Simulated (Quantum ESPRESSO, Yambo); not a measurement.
# ZrS2 (1T monolayer): the gap under biaxial strain, part 2 of 2

Aim: the gap of ZrS2 (1T monolayer) under biaxial strain, by PBE and G0W0.

Quantum ESPRESSO 7.5 and Yambo 5.3.0; PBE and many-body steps on it, plane waves. Known limits of the many-body steps: not at the basis limit; no spin-orbit coupling; bindings not settled in the k mesh.

So far. Step 7 (G0W0, strain -1 %): The gap on the mesh goes from 1.09 eV to 2.55 eV, a correction of +1.46 eV. Step 8 (Excitons, strain -1 %): The lowest state lies at 2.408 eV, 0.952 eV under the direct gap.

## Step 9: G0W0, strain +1 %

This step: G0W0 on PBE, plane waves, norm-conserving pseudopotentials.

The cell differs from the one that the last finished run ended in (a 3.652 → 3.726 Å, b 3.652 → 3.726 Å).

gw9.in

```
HF_and_locXC
gw0
dyson
ppa
em1d
rim_cut
rim_w
RandQpts= 3000000
RandGvec= 100 RL
CUTGeo= "slab z"
RandGvecW= 9 RL
EXXRLvcs= 58 Ry
VXCRLvcs= 232 Ry
Chimod= "HARTREE"
% BndsRnXp
 1 | 100 |
%
NGsBlkXp= 525 RL
% LongDrXp
 1 | 1 | 0 |
%
% GbndRnge
 1 | 100 |
%
DysSolver= "n"
ExtendOut
PPAPntXp= 27.21138 eV
% QPkrange
 1 | 1 | 11 | 14 |
 4 | 4 | 11 | 14 |
%
```

Launch:

```
$ OMP_NUM_THREADS=2 mpirun -n 4 yambo -F gw9.in -J gw9 -C gw9 > gw9.log
```

What it wrote:

```text
 Yambo, version 5.3.0

 [02] CORE Variables Setup
 =========================

  [... cell, symmetries and grids as in the set-up ...]

  [02.05] Energies & Occupations
  ==============================

  [X] === General ===
  [X] Electronic Temperature                        :  0.000000  0.000000 [eV K]
  [X] Bosonic    Temperature                        :  0.000000  0.000000 [eV K]
  [X] Finite Temperature mode                       : no
  [X] El. density                                   :  0.12476E+24 [cm-3]
[...]
QP @ state[ 1 ] b range                          :  11  14
  QP @ state[ 2 ] K range                          :   4   4
  QP @ state[ 2 ] b range                          :  11  14
  GF energies kind                                 : Perdew, Burke & Ernzerhof(X)+Perdew, Burke & Ernzerhof(C)
  GF WF`s kind                                     : Perdew, Burke & Ernzerhof(X)+Perdew, Burke & Ernzerhof(C)
  Xs energies kind                                 : Perdew, Burke & Ernzerhof(X)+Perdew, Burke & Ernzerhof(C)
  Xs WF`s kind                                     : Perdew, Burke & Ernzerhof(X)+Perdew, Burke & Ernzerhof(C)

 [14] Game Over & Game summary
```

Numbers from this step:

```yaml
g0w0_gap_on_the_points_computed: 2.848 eV
starting_gap_on_the_mesh: 1.317 eV
k_of_the_valence_top: 0, 0, 0
k_of_the_conduction_bottom: 0, -0.5, 0
least_direct_g0w0_gap_on_the_computed_points: 3.432 eV
```

The gap on the mesh goes from 1.32 eV to 2.85 eV, a correction of +1.53 eV.

Again on this cell's own states.

## Step 10: Excitons, strain +1 %

This step: Bethe-Salpeter equation on PBE with a scissors shift, plane waves, norm-conserving pseudopotentials.

bse10.in

```
optics
bss
bse
em1s
dipoles
rim_cut
rim_w
RandQpts= 3000000
RandGvec= 100 RL
CUTGeo= "slab z"
RandGvecW= 9 RL
Chimod= "HARTREE"
BSKmod= "SEX"
BSEmod= "resonant"
BSSmod= "d"
BSENGexx= 30 Ry
BSENGBlk= 4 Ry
% BSEQptR
 1 | 1 |
%
% BSEBands
 10 | 15 |
%
% BEnRange
 0 | 6 | eV
%
% BDmRange
 0.05 | 0.05 | eV
%
BEnSteps= 121
% BLongDir
 1 | 0 | 0 |
%
% BndsRnXs
 1 | 34 |
%
NGsBlkXs= 4 Ry
% LongDrXs
 1 | 1 | 0 |
%
% KfnQP_E
 1.733 | 1.0 | 1.0 |
%
WRbsWF
FFTGvecs= 30 Ry
```

Launch:

```
$ OMP_NUM_THREADS=2 mpirun -n 4 yambo -F bse10.in -J bse10 -C bse10 > bse10.log
```

What it wrote:

```text
 Yambo, version 5.3.0

 [02] CORE Variables Setup
 =========================

  [... cell, symmetries and grids as in the set-up ...]

  [02.05] Energies & Occupations
  ==============================

  [X] === General ===
  [X] Electronic Temperature                        :  0.000000  0.000000 [eV K]
  [X] Bosonic    Temperature                        :  0.000000  0.000000 [eV K]
  [X] Finite Temperature mode                       : no
  [X] El. density                                   :  0.12476E+24 [cm-3]
[...]
< -Wc [G = 5,G`=0] > 0.571019E-4  0.00000 * < -Wc [G = 6,G`=0] > 0.106342E-3  0.00000
     < -Wc [G = 7,G`=0] > 0.106306E-3  0.00000 * < -Wc [G = 8,G`=0] >-0.339410E-4  0.00000
     < -Wc [G = 9,G`=0] >-0.339344E-4  0.00000

    [09.01.05.04] Screened interaction header I/O
    =============================================

    [09.01.05.05] Main kernel loop
    ==============================

    [09.01.05.06] Wave-Function Phases
    ==================================

    [BSE] WF phases found       :  73.80952 [o/o]

   [09.01.06] BSE solver(s) @q1
   ============================

   [09.01.07] Diago Solver @q1
   ===========================

 [12] Game Over & Game summary
```

Numbers from this step:

- transitions in the window: 324
- direct gap of the transition levels: 3.432 eV
- lowest state: 2.449 eV
- first strong exciton (over a fiftieth of the strongest listed): 2.473 eV
- binding of the lowest state below the direct gap: 0.9835 eV

The lowest state lies at 2.449 eV, 0.984 eV under the direct gap.

## Step 11: G0W0, strain -2 %

This step: G0W0 on PBE, plane waves, norm-conserving pseudopotentials.

The cell differs from the one that the last finished run ended in (a 3.726 → 3.615 Å, b 3.726 → 3.615 Å).

gw3.in is the same as gw9.in of step 9.

Launch:

```
$ OMP_NUM_THREADS=2 mpirun -n 4 yambo -F gw3.in -J gw3 -C gw3 > gw3.log
```

What it wrote:

```text
 Yambo, version 5.3.0

 [02] CORE Variables Setup
 =========================

  [... cell, symmetries and grids as in the set-up ...]

  [02.05] Energies & Occupations
  ==============================

  [X] === General ===
  [X] Electronic Temperature                        :  0.000000  0.000000 [eV K]
  [X] Bosonic    Temperature                        :  0.000000  0.000000 [eV K]
  [X] Finite Temperature mode                       : no
  [X] El. density                                   :  0.13252E+24 [cm-3]
[...]
QP @ state[ 1 ] b range                          :  11  14
  QP @ state[ 2 ] K range                          :   4   4
  QP @ state[ 2 ] b range                          :  11  14
  GF energies kind                                 : Perdew, Burke & Ernzerhof(X)+Perdew, Burke & Ernzerhof(C)
  GF WF`s kind                                     : Perdew, Burke & Ernzerhof(X)+Perdew, Burke & Ernzerhof(C)
  Xs energies kind                                 : Perdew, Burke & Ernzerhof(X)+Perdew, Burke & Ernzerhof(C)
  Xs WF`s kind                                     : Perdew, Burke & Ernzerhof(X)+Perdew, Burke & Ernzerhof(C)

 [14] Game Over & Game summary
```

Numbers from this step:

* G0W0 gap on the points computed: 2.389 eV
* starting gap on the mesh: 0.9656 eV
* k of the valence top: 0, 0, 0
* k of the conduction bottom: 0, -0.5, 0
* least direct G0W0 gap on the computed points: 3.317 eV

The gap on the mesh goes from 0.97 eV to 2.39 eV, a correction of +1.42 eV.

Again on this cell's own states.

## Step 12: Excitons, strain -2 %

This step: Bethe-Salpeter equation on PBE with a scissors shift, plane waves, norm-conserving pseudopotentials.

bse4.in, as its differences from bse10.in of step 10:

```diff
@@ -34,3 +34,3 @@
 % BndsRnXs
- 1 | 34 |
+ 1 | 33 |
 %
@@ -41,3 +41,3 @@
 % KfnQP_E
- 1.733 | 1.0 | 1.0 |
+ 1.655 | 1.0 | 1.0 |
 %
```

Launch:

```
$ OMP_NUM_THREADS=2 mpirun -n 4 yambo -F bse4.in -J bse4 -C bse4 > bse4.log
```

What it wrote:

```text
 Yambo, version 5.3.0

 [02] CORE Variables Setup
 =========================

  [... cell, symmetries and grids as in the set-up ...]

  [02.05] Energies & Occupations
  ==============================

  [X] === General ===
  [X] Electronic Temperature                        :  0.000000  0.000000 [eV K]
  [X] Bosonic    Temperature                        :  0.000000  0.000000 [eV K]
  [X] Finite Temperature mode                       : no
  [X] El. density                                   :  0.13252E+24 [cm-3]
[...]
< -Wc [G = 5,G`=0] > 0.546531E-4  0.00000 * < -Wc [G = 6,G`=0] > 0.122088E-3  0.00000
     < -Wc [G = 7,G`=0] > 0.122129E-3  0.00000 * < -Wc [G = 8,G`=0] >-0.378108E-4  0.00000
     < -Wc [G = 9,G`=0] >-0.378185E-4  0.00000

    [09.01.05.04] Screened interaction header I/O
    =============================================

    [09.01.05.05] Main kernel loop
    ==============================

    [09.01.05.06] Wave-Function Phases
    ==================================

    [BSE] WF phases found       :  73.80952 [o/o]

   [09.01.06] BSE solver(s) @q1
   ============================

   [09.01.07] Diago Solver @q1
   ===========================

 [12] Game Over & Game summary
```

Numbers from this step:

| Property | Result |
| --- | --- |
| transitions in the window | 324 |
| direct gap of the transition levels | 3.317 eV |
| lowest state | 2.385 eV |
| first strong exciton (over a fiftieth of the strongest listed) | 2.413 eV |
| binding of the lowest state below the direct gap | 0.9316 eV |

The lowest state lies at 2.385 eV, 0.932 eV under the direct gap.

## Step 13: G0W0, strain +2 %

This step: G0W0 on PBE, plane waves, norm-conserving pseudopotentials.

The cell differs from the one that the last finished run ended in (a 3.615 → 3.763 Å, b 3.615 → 3.763 Å).

gw5.in is the same as gw3.in of step 11.

Launch:

```
$ OMP_NUM_THREADS=2 mpirun -n 4 yambo -F gw5.in -J gw5 -C gw5 > gw5.log
```

What it wrote:

```text
 Yambo, version 5.3.0

 [02] CORE Variables Setup
 =========================

  [... cell, symmetries and grids as in the set-up ...]

  [02.05] Energies & Occupations
  ==============================

  [X] === General ===
  [X] Electronic Temperature                        :  0.000000  0.000000 [eV K]
  [X] Bosonic    Temperature                        :  0.000000  0.000000 [eV K]
  [X] Finite Temperature mode                       : no
  [X] El. density                                   :  0.12233E+24 [cm-3]
[...]
QP @ state[ 1 ] b range                          :  11  14
  QP @ state[ 2 ] K range                          :   4   4
  QP @ state[ 2 ] b range                          :  11  14
  GF energies kind                                 : Perdew, Burke & Ernzerhof(X)+Perdew, Burke & Ernzerhof(C)
  GF WF`s kind                                     : Perdew, Burke & Ernzerhof(X)+Perdew, Burke & Ernzerhof(C)
  Xs energies kind                                 : Perdew, Burke & Ernzerhof(X)+Perdew, Burke & Ernzerhof(C)
  Xs WF`s kind                                     : Perdew, Burke & Ernzerhof(X)+Perdew, Burke & Ernzerhof(C)

 [14] Game Over & Game summary
```

Numbers from this step:

```
G0W0 gap on the points computed              : 2.976 eV
starting gap on the mesh                     : 1.417 eV
k of the valence top                         : 0, 0, 0
k of the conduction bottom                   : 0, -0.5, 0
least direct G0W0 gap on the computed points : 3.458 eV
```

The gap on the mesh goes from 1.42 eV to 2.98 eV, a correction of +1.56 eV.

Again on this cell's own states.

## Step 14: Excitons, strain +2 %

This step: Bethe-Salpeter equation on PBE with a scissors shift, plane waves, norm-conserving pseudopotentials.

bse6.in, as its differences from bse4.in of step 12:

```diff
@@ -34,3 +34,3 @@
 % BndsRnXs
- 1 | 33 |
+ 1 | 35 |
 %
@@ -41,3 +41,3 @@
 % KfnQP_E
- 1.655 | 1.0 | 1.0 |
+ 1.751 | 1.0 | 1.0 |
 %
```

Launch:

```
$ OMP_NUM_THREADS=2 mpirun -n 4 yambo -F bse6.in -J bse6 -C bse6 > bse6.log
```

What it wrote:

```text
 Yambo, version 5.3.0

 [02] CORE Variables Setup
 =========================

  [... cell, symmetries and grids as in the set-up ...]

  [02.05] Energies & Occupations
  ==============================

  [X] === General ===
  [X] Electronic Temperature                        :  0.000000  0.000000 [eV K]
  [X] Bosonic    Temperature                        :  0.000000  0.000000 [eV K]
  [X] Finite Temperature mode                       : no
  [X] El. density                                   :  0.12233E+24 [cm-3]
[...]
< -Wc [G = 5,G`=0] > 0.574969E-4  0.00000 * < -Wc [G = 6,G`=0] > 0.101684E-3  0.00000
     < -Wc [G = 7,G`=0] > 0.101719E-3  0.00000 * < -Wc [G = 8,G`=0] >-0.326880E-4  0.00000
     < -Wc [G = 9,G`=0] >-0.326943E-4  0.00000

    [09.01.05.04] Screened interaction header I/O
    =============================================

    [09.01.05.05] Main kernel loop
    ==============================

    [09.01.05.06] Wave-Function Phases
    ==================================

    [BSE] WF phases found       :  73.80952 [o/o]

   [09.01.06] BSE solver(s) @q1
   ============================

   [09.01.07] Diago Solver @q1
   ===========================

 [12] Game Over & Game summary
```

This step gave:

```yaml
transitions_in_the_window: 324
direct_gap_of_the_transition_levels: 3.458 eV
lowest_state: 2.464 eV
first_strong_exciton_over_a_fiftieth_of_the_strongest_listed: 2.487 eV
binding_of_the_lowest_state_below_the_direct_gap: 0.9942 eV
```

The lowest state lies at 2.464 eV, 0.994 eV under the direct gap.

## Step 15: G0W0, strain +4 %

This step: G0W0 on PBE, plane waves, norm-conserving pseudopotentials.

The cell differs from the one that the last finished run ended in (a 3.763 → 3.837 Å, b 3.763 → 3.837 Å).

gw11.in is the same as gw5.in of step 13.

Launch:

```
$ OMP_NUM_THREADS=2 mpirun -n 4 yambo -F gw11.in -J gw11 -C gw11 > gw11.log
```

What it wrote:

```text
 Yambo, version 5.3.0

 [02] CORE Variables Setup
 =========================

  [... cell, symmetries and grids as in the set-up ...]

  [02.05] Energies & Occupations
  ==============================

  [X] === General ===
  [X] Electronic Temperature                        :  0.000000  0.000000 [eV K]
  [X] Bosonic    Temperature                        :  0.000000  0.000000 [eV K]
  [X] Finite Temperature mode                       : no
  [X] El. density                                   :  0.11767E+24 [cm-3]
[...]
QP @ state[ 1 ] b range                          :  11  14
  QP @ state[ 2 ] K range                          :   4   4
  QP @ state[ 2 ] b range                          :  11  14
  GF energies kind                                 : Perdew, Burke & Ernzerhof(X)+Perdew, Burke & Ernzerhof(C)
  GF WF`s kind                                     : Perdew, Burke & Ernzerhof(X)+Perdew, Burke & Ernzerhof(C)
  Xs energies kind                                 : Perdew, Burke & Ernzerhof(X)+Perdew, Burke & Ernzerhof(C)
  Xs WF`s kind                                     : Perdew, Burke & Ernzerhof(X)+Perdew, Burke & Ernzerhof(C)

 [14] Game Over & Game summary
```

This step gave:

- G0W0 gap on the points computed: 3.199 eV
- starting gap on the mesh: 1.597 eV
- k of the valence top: 0, 0, 0
- k of the conduction bottom: 0, -0.5, 0
- least direct G0W0 gap on the computed points: 3.490 eV

The gap on the mesh goes from 1.60 eV to 3.20 eV, a correction of +1.60 eV.

Again on this cell's own states.

## Step 16: Excitons, strain +4 %

This step: Bethe-Salpeter equation on PBE with a scissors shift, plane waves, norm-conserving pseudopotentials.

bse12.in, as its differences from bse6.in of step 14:

```diff
@@ -34,3 +34,3 @@
 % BndsRnXs
- 1 | 35 |
+ 1 | 36 |
 %
@@ -41,3 +41,3 @@
 % KfnQP_E
- 1.751 | 1.0 | 1.0 |
+ 1.774 | 1.0 | 1.0 |
 %
```

Launch:

```
$ OMP_NUM_THREADS=2 mpirun -n 4 yambo -F bse12.in -J bse12 -C bse12 > bse12.log
```

What it wrote:

```text
 Yambo, version 5.3.0

 [02] CORE Variables Setup
 =========================

  [... cell, symmetries and grids as in the set-up ...]

  [02.05] Energies & Occupations
  ==============================

  [X] === General ===
  [X] Electronic Temperature                        :  0.000000  0.000000 [eV K]
  [X] Bosonic    Temperature                        :  0.000000  0.000000 [eV K]
  [X] Finite Temperature mode                       : no
  [X] El. density                                   :  0.11767E+24 [cm-3]
[...]
< -Wc [G = 5,G`=0] > 0.588690E-4  0.00000 * < -Wc [G = 6,G`=0] > 0.925605E-4  0.00000
     < -Wc [G = 7,G`=0] > 0.925918E-4  0.00000 * < -Wc [G = 8,G`=0] >-0.304649E-4  0.00000
     < -Wc [G = 9,G`=0] >-0.304705E-4  0.00000

    [09.01.05.04] Screened interaction header I/O
    =============================================

    [09.01.05.05] Main kernel loop
    ==============================

    [09.01.05.06] Wave-Function Phases
    ==================================

    [BSE] WF phases found       :  73.80952 [o/o]

   [09.01.06] BSE solver(s) @q1
   ============================

   [09.01.07] Diago Solver @q1
   ===========================

 [12] Game Over & Game summary
```

Numbers from this step:

```
transitions in the window                                      : 324
direct gap of the transition levels                            : 3.490 eV
lowest state                                                   : 2.481 eV
first strong exciton (over a fiftieth of the strongest listed) : 2.503 eV
binding of the lowest state below the direct gap               : 1.009 eV
```

The lowest state lies at 2.481 eV, 1.009 eV under the direct gap.

## Step 17: The series

One mesh (6×6×1), Godby-Needs plasmon pole, 100 bands in every cell; biaxial strain per length. Bindings count from the shifted direct gap of the exciton run. Plane waves in the screening: 539, 537, 525, 525, 525 and 525.

```tsv
strain (%)	PBE gap (eV)	G0W0 gap (eV)	least direct G0W0 gap (eV)	G0W0 edges	lowest exciton (eV)	binding (eV)
-2	0.966	2.389	3.317	Γ to (0.000, -0.500, 0.000)	2.385	0.932
-1	1.089	2.554	3.359	Γ to (0.000, -0.500, 0.000)	2.408	0.952
+0	1.208	2.707	3.399	Γ to (0.000, -0.500, 0.000)	2.431	0.969
+1	1.317	2.848	3.432	Γ to (0.000, -0.500, 0.000)	2.449	0.984
+2	1.417	2.976	3.458	Γ to (0.000, -0.500, 0.000)	2.464	0.994
+4	1.597	3.199	3.490	Γ to (0.000, -0.500, 0.000)	2.481	1.009
```

## Step 18: Summary of results

```json
{
  "slope under compression": "+121 (PBE) and +159 (G0W0) meV per %",
  "slope under tension": "+97 (PBE) and +122 (G0W0) meV per %",
  "GW settings, unstrained cell": "6×6×1 mesh, 100 bands",
  "known limits": "not at the basis limit; no spin-orbit coupling"
}
```

On the side of compression the slopes of gap against strain are +121 (PBE) and +159 (G0W0) meV per %. On the side of tension the slopes of gap against strain are +97 (PBE) and +122 (G0W0) meV per %. The lowest exciton goes from 2.39 eV to 2.48 eV and its binding from 0.93 eV to 1.01 eV, on one mesh that does not settle the binding. Gaps are read on the mesh, so a valley between its points is missed. Bands and cutoff are finite, so the gap is not at the basis limit. The miss can reach some tenths of an eV and take either sign; the mesh is an error of its own. In the G0W0 run levels were corrected at 2 k points alone, so a gap called «on the mesh» is the least over those, and an edge elsewhere would be missed. The many-body steps are scalar-relativistic: spin-orbit coupling is not in them.

[Paths, hosts, dates, memory and timing lines, banners, echoed tables and standing remarks are left out of the program output.]

[Logs are printed without paths, hosts, clocks, repeated set-up lines and the standing remarks that a program may print on its own settings, such as how far it seeks lower states.]

[Runs of the session that timed out or met a known fault of the program may be left out.]

[Hosts, paths, dates, database ids (printed as entryN), source tags and the programs' standing remarks are cut or masked in the printed files.]
